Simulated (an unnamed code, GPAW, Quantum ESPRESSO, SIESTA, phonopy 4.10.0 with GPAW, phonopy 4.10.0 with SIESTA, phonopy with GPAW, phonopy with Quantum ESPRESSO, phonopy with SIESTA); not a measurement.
# SrBe (Pm-3m): zone-centre modes from displaced atoms, part 2 of 2

Is this structure of SrBe (Pm-3m) stable at the zone centre, and do the programs agree?

Quantum ESPRESSO 7.5; DFT LDA, scalar-relativistic, plane waves, JTH PAW pseudopotentials (first level; the others are named where they enter).

So far, highest optical zone-centre mode (no LO-TO term) (cm⁻¹): step 5 (from forces to phonons, Quantum ESPRESSO LDA (own cell)) 305.

The structure was built from a prototype and need not be the compound's stable phase.

## (8) Force constants by phonopy, GPAW LDA (own cell)

Level of this step: DFT LDA, scalar-relativistic, plane waves, GPAW PAW setups (phonopy 4.10.0 with GPAW).

phonons.py

```python
import numpy as np
import phonopy

ph = phonopy.load('phonopy_disp.yaml', produce_fc=False, is_nac=False)
f = np.load('forces.npy')
ph.forces = f - f.mean(axis=1, keepdims=True)
ph.produce_force_constants()
ph.symmetrize_force_constants()
ph.run_qpoints([[0, 0, 0]])
print('THz', np.round(ph.qpoints.frequencies[0], 3))
ph.set_irreps([0, 0, 0], degeneracy_tolerance=0.05)
ph.show_irreps()
```

Run with:

```sh
$ python phonons.py
```

Output:

```text
THz [-0.    -0.     0.     9.036  9.036  9.036]

-------------------------------
  Irreducible representations
-------------------------------
q-point: [0. 0. 0.]
Point group: m-3m
Point group at q-point: m-3m

Original rotation matrices:

     1         2         3         4         5         6
 --------  --------  --------  --------  --------  --------
  1  0  0  -1  0  0   0 -1  0   0  1  0  -1  0  0   1  0  0
  0  1  0   0 -1  0   1  0  0  -1  0  0   0 -1  0   0  1  0
  0  0  1   0  0 -1   0  0  1   0  0 -1   0  0  1   0  0 -1

     7         8         9        10        11        12
 --------  --------  --------  --------  --------  --------
  0  1  0   0 -1  0   1  0  0  -1  0  0   0 -1  0   0  1  0
 -1  0  0   1  0  0   0 -1  0   0  1  0  -1  0  0   1  0  0
  0  0  1   0  0 -1   0  0 -1   0  0  1   0  0 -1   0  0  1

    13        14        15        16        17        18
 --------  --------  --------  --------  --------  --------
 -1  0  0   1  0  0   0  1  0   0 -1  0   0  0  1   0  0 -1
  0  1  0   0 -1  0   1  0  0  -1  0  0   1  0  0  -1  0  0
  0  0 -1   0  0  1   0  0 -1   0  0  1   0  1  0   0 -1  0

    19        20        21        22        23        24
 --------  --------  --------  --------  --------  --------
  0  0  1   0  0 -1   0  0  1   0  0 -1   0  0  1   0  0 -1
  0 -1  0   0  1  0  -1  0  0   1  0  0   0  1  0   0 -1  0
  1  0  0  -1  0  0   0 -1  0   0  1  0  -1  0  0   1  0  0

    25        26        27        28        29        30
 --------  --------  --------  --------  --------  --------
  0  0 -1   0  0  1   0  0 -1   0  0  1   0  0 -1   0  0  1
  1  0  0  -1  0  0   0 -1  0   0  1  0  -1  0  0   1  0  0
  0 -1  0   0  1  0  -1  0  0   1  0  0   0  1  0   0 -1  0

    31        32        33        34        35        36
 --------  --------  --------  --------  --------  --------
  0  0 -1   0  0  1   0  1  0   0 -1  0   1  0  0  -1  0  0
[...]
37        38        39        40        41        42
 --------  --------  --------  --------  --------  --------
[...]
43        44        45        46        47        48
 --------  --------  --------  --------  --------  --------
[...]
Transformation matrix:

 1.000  0.000  0.000
 0.000  1.000  0.000
 0.000  0.000  1.000

Rotation matrices after transformation matrix:

     E         i        C4        S4       C4^2       sgh
 --------  --------  --------  --------  --------  --------
[...]
C4        S4       C4^2       sgh       C2        sgd
 --------  --------  --------  --------  --------  --------
[...]
C4^2       sgh       C2        sgd       C3        S6
 --------  --------  --------  --------  --------  --------
[...]
C2        sgd       C3        S6        C4        S4
 --------  --------  --------  --------  --------  --------
[...]
C3        S6        C2        sgd       C3        S6
 --------  --------  --------  --------  --------  --------
[...]
C4        S4        C3        S6        C4        S4
 --------  --------  --------  --------  --------  --------
[...]
0  1  0   0 -1  0   0  0  1   0  0 -1   0  0  1   0  0 -1
  1  0  0  -1  0  0   1  0  0  -1  0  0   0 -1  0   0  1  0

    C3        S6        C2        sgd       C3        S6
 --------  --------  --------  --------  --------  --------
  0 -1  0   0  1  0  -1  0  0   1  0  0   0 -1  0   0  1  0
  0  0  1   0  0 -1   0  0  1   0  0 -1   0  0 -1   0  0  1
 -1  0  0   1  0  0   0  1  0   0 -1  0   1  0  0  -1  0  0

    C2        sgd       C3        S6        C4        S4
 --------  --------  --------  --------  --------  --------
 -1  0  0   1  0  0   0  1  0   0 -1  0   1  0  0  -1  0  0
  0  0 -1   0  0  1   0  0 -1   0  0  1   0  0 -1   0  0  1
  0 -1  0   0  1  0  -1  0  0   1  0  0   0  1  0   0 -1  0

Character table:

  1 (  -0.000): T1u
    ( 3,   0.0) ( 3, 180.0) ( 1,   0.0) ( 1, 180.0) ( 1, 180.0) ( 1,   0.0)
    ( 1,   0.0) ( 1, 180.0) ( 1, 180.0) ( 1,   0.0) ( 1, 180.0) ( 1,   0.0)
    ( 1, 180.0) ( 1,   0.0) ( 1, 180.0) ( 1,   0.0) ( 0,   0.0) ( 0,   0.0)
    ( 1, 180.0) ( 1,   0.0) ( 0,   0.0) ( 0,   0.0) ( 1,   0.0) ( 1, 180.0)
    ( 0,   0.0) ( 0,   0.0) ( 1, 180.0) ( 1,   0.0) ( 0,   0.0) ( 0,   0.0)
    ( 1,   0.0) ( 1, 180.0) ( 0,   0.0) ( 0,   0.0) ( 1,   0.0) ( 1, 180.0)
    ( 0,   0.0) ( 0,   0.0) ( 1, 180.0) ( 1,   0.0) ( 0,   0.0) ( 0,   0.0)
    ( 1, 180.0) ( 1,   0.0) ( 0,   0.0) ( 0,   0.0) ( 1,   0.0) ( 1, 180.0)

  4 (   9.036): T1u
    ( 3,   0.0) ( 3, 180.0) ( 1,   0.0) ( 1, 180.0) ( 1, 180.0) ( 1,   0.0)
    ( 1,   0.0) ( 1, 180.0) ( 1, 180.0) ( 1,   0.0) ( 1, 180.0) ( 1,   0.0)
    ( 1, 180.0) ( 1,   0.0) ( 1, 180.0) ( 1,   0.0) ( 0,   0.0) ( 0,   0.0)
    ( 1, 180.0) ( 1,   0.0) ( 0,   0.0) ( 0,   0.0) ( 1,   0.0) ( 1, 180.0)
    ( 0,   0.0) ( 0,   0.0) ( 1, 180.0) ( 1,   0.0) ( 0,   0.0) ( 0,   0.0)
    ( 1,   0.0) ( 1, 180.0) ( 0,   0.0) ( 0,   0.0) ( 1,   0.0) ( 1, 180.0)
    ( 0,   0.0) ( 0,   0.0) ( 1, 180.0) ( 1,   0.0) ( 0,   0.0) ( 0,   0.0)
    ( 1, 180.0) ( 1,   0.0) ( 0,   0.0) ( 0,   0.0) ( 1,   0.0) ( 1, 180.0)
```

Numbers from this step:

```yaml
highest_optical_zone_centre_mode_no_lo_to_term: 301.4 cm⁻¹
lowest_optical_zone_centre_mode: 301.4 cm⁻¹
```

No LO-TO term; unit eigenvectors of the mass-weighted matrix. Modes at Γ, with each element's share of the kinetic energy:

| mode | frequency (cm⁻¹) | symmetry | Sr % | Be % |
| --- | --- | --- | --- | --- |
| 1 | 0.0 | T1u | 91 | 9 |
| 2 | 0.0 | T1u | 91 | 9 |
| 3 | 0.0 | T1u | 91 | 9 |
| 4 | 301.4 | T1u | 9 | 91 |
| 5 | 301.4 | T1u | 9 | 91 |
| 6 | 301.4 | T1u | 9 | 91 |

The highest optical mode goes from 305 cm⁻¹ in the first level to 301 cm⁻¹, in a cell 1.1 % larger, which alone would push it that way.

## (9) Side by side: Quantum ESPRESSO LDA JTH PAW 50 (own cell) and GPAW LDA 650 (own cell)

Both runs label their modes, so like is set beside like.

Numbers from this step:

```
root-mean-square difference : 3.31 cm⁻¹
largest difference          : 3.31 cm⁻¹
```

Optical modes, paired by symmetry label. Frequencies side by side, by row:

| q (reciprocal lattice) | mode | Quantum ESPRESSO LDA JTH PAW 50 (own cell) (cm⁻¹) | GPAW LDA 650 (own cell) (cm⁻¹) |
| --- | --- | --- | --- |
| 0 0 0 | 4 | 304.7 | 301.4 |
| 0 0 0 | 5 | 304.7 | 301.4 |
| 0 0 0 | 6 | 304.7 | 301.4 |

The largest difference on the solved modes is 3.3 cm⁻¹, 1.1 % of the first level's highest frequency, on a mode that goes from 305 to 301 cm⁻¹.

## (10) Displaced cells, SIESTA LDA SZP

Strictly confined atomic orbitals (SZP) keep the basis small; forces then carry an error of the basis and a ripple from the real-space grid.

This step: DFT LDA, numerical atomic orbitals (SZP), PseudoDojo norm-conserving pseudopotentials converted to PSML (SIESTA 5.4.2).

forces.py

```python
import os
import numpy as np
from ase.io import read, write
from ase.units import Rydberg
from ase.calculators.siesta import Siesta
from ase.calculators.siesta.parameters import Species
from glob import glob

def calculator(label):
    return Siesta(label='siesta', directory=label, command='mpirun -n 4 siesta < PREFIX.fdf > PREFIX.out', xc='PW92', basis_set='SZP',
                  energy_shift=0.02 * Rydberg, mesh_cutoff=800 * Rydberg, spin='non-polarized', pseudo_path=os.path.abspath('pseudo'), symlink_pseudos=True,
                  species=[Species(symbol=e, basis_set='SZP', pseudopotential=e + '.psml') for e in ['Sr', 'Be']],
                  fdf_arguments={'kgrid.MonkhorstPack': ['12 0 0 0.0', '0 12 0 0.0', '0 0 12 0.0'], 'SCF.DM.Tolerance': 1e-6, 'MaxSCFIterations': 200, 'SCF.MustConverge': True,
                                 'ElectronicTemperature': '0.1 eV', 'SCF.Mixer.Weight': 0.2, 'SCF.Mixer.History': 8, 'Diag.ParallelOverK': True, 'PAO.Polarization.NonPerturbative': True,
                                 'Grid.CellSampling': ['0.5 0.5 0.0', '0.5 0.0 0.5', '0.0 0.5 0.5']})

forces = []
for name in sorted(glob('POSCAR-*')):
    atoms = read(name, format='vasp')
    atoms.calc = calculator(name.replace('POSCAR', 'disp'))
    forces.append(atoms.get_forces())
    print(name, 'energy', round(atoms.get_potential_energy(), 6), 'eV  largest force', round(float(abs(forces[-1]).max()), 5), 'eV/A', flush=True)
np.save('forces.npy', np.array(forces))
```

POSCAR

```
Sr Be
 1.0000000000000000
     3.6452877000000008    0.0000000000000000    0.0000000000000000
     0.0000000000000000    3.6452877000000008    0.0000000000000000
     0.0000000000000000    0.0000000000000000    3.6452877000000008
 Sr  Be 
   1   1
Direct
  0.5000000000000000  0.5000000000000000  0.5000000000000000
  0.0000000000000000  0.0000000000000000  0.0000000000000000
```

displace.py

```python
import phonopy
from phonopy.interface.calculator import read_crystal_structure, write_supercells_with_displacements

cell, info = read_crystal_structure('POSCAR', interface_mode='vasp')
ph = phonopy.Phonopy(cell, supercell_matrix=[1, 1, 1], primitive_matrix='P')
ph.generate_displacements(distance=0.03)
write_supercells_with_displacements('vasp', ph.supercell, ph.supercells_with_displacements)
ph.save('phonopy_disp.yaml')
print(len(ph.supercells_with_displacements), 'displaced supercells of', len(ph.supercell), 'atoms')
```

Run with:

```sh
$ python displace.py
$ python forces.py
```

Output:

```text
POSCAR-001 energy -1303.49206 eV  largest force 0.14836 eV/A
POSCAR-002 energy -1303.49205 eV  largest force 0.14834 eV/A
```

Worked out from the results:

* net force left over, by displaced cell: 6.00e-5, 1.40e-4 eV/Å

The largest force component is 0.15 eV/Å.

## (11) Force constants by phonopy, SIESTA LDA SZP

phonons.py is that of step 8.

Run with:

```sh
$ python phonons.py
```

Output:

```text
THz [-0.     0.     0.    12.159 12.159 12.159]

-------------------------------
  Irreducible representations
-------------------------------
q-point: [0. 0. 0.]
Point group: m-3m
Point group at q-point: m-3m

Original rotation matrices:

     1         2         3         4         5         6
 --------  --------  --------  --------  --------  --------
  1  0  0  -1  0  0   0 -1  0   0  1  0  -1  0  0   1  0  0
  0  1  0   0 -1  0   1  0  0  -1  0  0   0 -1  0   0  1  0
  0  0  1   0  0 -1   0  0  1   0  0 -1   0  0  1   0  0 -1

     7         8         9        10        11        12
 --------  --------  --------  --------  --------  --------
[...]
13        14        15        16        17        18
 --------  --------  --------  --------  --------  --------
[...]
37        38        39        40        41        42
[...]
43        44        45        46        47        48
[...]
Transformation matrix:

 1.000  0.000  0.000
 0.000  1.000  0.000
 0.000  0.000  1.000

[...]
C4        S4       C4^2       sgh       C2        sgd
[...]
C4^2       sgh       C2        sgd       C3        S6
[...]
C2        sgd       C3        S6        C4        S4
[...]
C3        S6        C2        sgd       C3        S6
[...]
C4        S4        C3        S6        C4        S4
[...]
C3        S6        C2        sgd       C3        S6
 --------  --------  --------  --------  --------  --------
[...]
C2        sgd       C3        S6        C4        S4
 --------  --------  --------  --------  --------  --------
[...]
0  0 -1   0  0  1   0  0 -1   0  0  1   0  0 -1   0  0  1
  0 -1  0   0  1  0  -1  0  0   1  0  0   0  1  0   0 -1  0

Character table:

  1 (  -0.000): T1u
    ( 3,   0.0) ( 3, 180.0) ( 1,   0.0) ( 1, 180.0) ( 1, 180.0) ( 1,   0.0)
    ( 1,   0.0) ( 1, 180.0) ( 1, 180.0) ( 1,   0.0) ( 1, 180.0) ( 1,   0.0)
    ( 1, 180.0) ( 1,   0.0) ( 1, 180.0) ( 1,   0.0) ( 0,   0.0) ( 0,   0.0)
[...]
4 (  12.159): T1u
[...]
( 0,   0.0) ( 0,   0.0) ( 1, 180.0) ( 1,   0.0) ( 0,   0.0) ( 0,   0.0)
    ( 1, 180.0) ( 1,   0.0) ( 0,   0.0) ( 0,   0.0) ( 1,   0.0) ( 1, 180.0)
```

Worked out from the results:

```yaml
highest_optical_zone_centre_mode_no_lo_to_term: 405.6 cm⁻¹
lowest_optical_zone_centre_mode: 405.6 cm⁻¹
```

No LO-TO term; unit eigenvectors of the mass-weighted matrix. The modes at Γ (shares of kinetic energy by element, %):

| mode | frequency (cm⁻¹) | symmetry | Sr % | Be % |
| --- | --- | --- | --- | --- |
| 1 | 0.0 | T1u | 91 | 9 |
| 2 | 0.0 | T1u | 91 | 9 |
| 3 | 0.0 | T1u | 91 | 9 |
| 4 | 405.6 | T1u | 9 | 91 |
| 5 | 405.6 | T1u | 9 | 91 |
| 6 | 405.6 | T1u | 9 | 91 |

The highest optical mode goes from 305 cm⁻¹ in the first level to 406 cm⁻¹ in the same cell.

## (12) The two compared: Quantum ESPRESSO LDA JTH PAW 50 (own cell) and SIESTA LDA SZP

Worked out from the results:

```
root-mean-square difference : 100.9 cm⁻¹
largest difference          : 100.9 cm⁻¹
```

Optical modes, paired by symmetry label. Frequencies side by side, by row:

| q (reciprocal lattice) | mode | Quantum ESPRESSO LDA JTH PAW 50 (own cell) (cm⁻¹) | SIESTA LDA SZP (cm⁻¹) |
| --- | --- | --- | --- |
| 0 0 0 | 4 | 304.7 | 405.6 |
| 0 0 0 | 5 | 304.7 | 405.6 |
| 0 0 0 | 6 | 304.7 | 405.6 |

The largest difference on the solved modes is 100.9 cm⁻¹, 33 % of the first level's highest frequency, on a mode that goes from 305 to 406 cm⁻¹. With one functional a miss of this size is no scatter between programs: it points to the atomic-orbital basis or the pseudopotentials of the second run.

## (13) Forces on displaced atoms: too few iterations

One setting is spoiled on purpose, to see what the program and the frequencies make of it.

This step: DFT LDA, scalar-relativistic, plane waves, JTH PAW pseudopotentials (Quantum ESPRESSO 7.5).

forces.py

```python
import os
import numpy as np
from ase.io import read, write
from ase.calculators.espresso import Espresso, EspressoProfile
from glob import glob

def calculator(label):
    return Espresso(profile=EspressoProfile(command='mpirun -n 4 pw.x -nk 4', pseudo_dir=os.path.abspath('pseudo')), directory=label,
                    pseudopotentials={'Sr': 'Sr.upf', 'Be': 'Be.upf'}, kpts=(12, 12, 12),
                    input_data=dict(ecutwfc=50.0, ecutrho=250.0, occupations='smearing', smearing='fd', degauss=0.00735, conv_thr=1e-10,
                                    mixing_beta=0.7, electron_maxstep=4, tprnfor=True, tstress=False))

forces = []
for name in sorted(glob('POSCAR-*')):
    atoms = read(name, format='vasp')
    atoms.calc = calculator(name.replace('POSCAR', 'disp'))
    forces.append(atoms.get_forces())
    print(name, 'energy', round(atoms.get_potential_energy(), 6), 'eV  largest force', round(float(abs(forces[-1]).max()), 5), 'eV/A', flush=True)
np.save('forces.npy', np.array(forces))
```

POSCAR is that of step 10.

displace.py is that of step 10.

Run with:

```sh
$ python displace.py
$ python forces.py
```

Output:

```text
AssertionError
```

The run stopped without converging: “AssertionError”.

The fault: too few iterations.

The loop was cut before its tolerance; more steps or better mixing are needed.

## (14) The ladder

Results are set side by side.

Optical modes at the zone centre, no LO-TO term. Levels:

| level | volume (Å³/atom) | highest (cm⁻¹) | median (cm⁻¹) | lowest optical (cm⁻¹) | imaginary modes |
| --- | --- | --- | --- | --- | --- |
| Quantum ESPRESSO LDA JTH PAW 50 (own cell) | 24.22 | 304.7 | 304.7 | 304.7 | 0 |
| GPAW LDA 650 (own cell) | 24.48 | 301.4 | 301.4 | 301.4 | 0 |
| SIESTA LDA SZP | 24.22 | 405.6 | 405.6 | 405.6 | 0 |

The highest mode spans 301.4 to 405.6 cm⁻¹ over the rows.

## (15) Summary of results

```
space group after relaxation                                                : Pm-3m
highest and lowest optical mode, Quantum ESPRESSO LDA JTH PAW 50 (own cell) : 305 and 305 cm⁻¹
highest and lowest optical mode, GPAW LDA 650 (own cell)                    : 301 and 301 cm⁻¹
highest and lowest optical mode, SIESTA LDA SZP                             : 406 and 406 cm⁻¹
highest optical zone-centre mode (no LO-TO term) (first level)              : 304.7 cm⁻¹
```

What this shows: With Quantum ESPRESSO LDA the optical modes of SrBe at the zone centre lie at 305 cm⁻¹, so it is stable at Γ. In the first level's cell, SIESTA LDA SZP misses Quantum ESPRESSO LDA JTH PAW 50 by 33 % of its highest frequency (root mean square). Each in its own relaxed cell, GPAW LDA 650 misses Quantum ESPRESSO LDA JTH PAW 50 by 1.1 % of its highest frequency (root mean square). GPAW LDA 650 (own cell) and SIESTA LDA SZP stand 34 % apart by the same measure. No row of the table has an imaginary mode at the zone centre; other wavevectors were not solved. These are harmonic frequencies at zero temperature: anharmonic shifts and linewidths and thermal expansion are left out. In a metal the frequencies hang on the k mesh and the smearing, most of all near Kohn anomalies. The unnamed code's run uses PAW files made for PBE under another functional. The structure is a hypothetical one, built on a prototype. The electrons are smeared by 0.1 eV in the forces, which acts like an electron temperature; in a metal or semimetal, modes can move by several per cent with it and with the k mesh.

[Host names and launcher messages were left out of these logs when they were recorded.]

[Logs are printed without paths, hosts, clocks, repeated set-up lines and the standing remarks that a program may print on its own settings, such as how far it seeks lower states.]

[Hosts, paths, dates, database ids (printed as entryN), source tags and the programs' standing remarks are cut or masked in the printed files.]
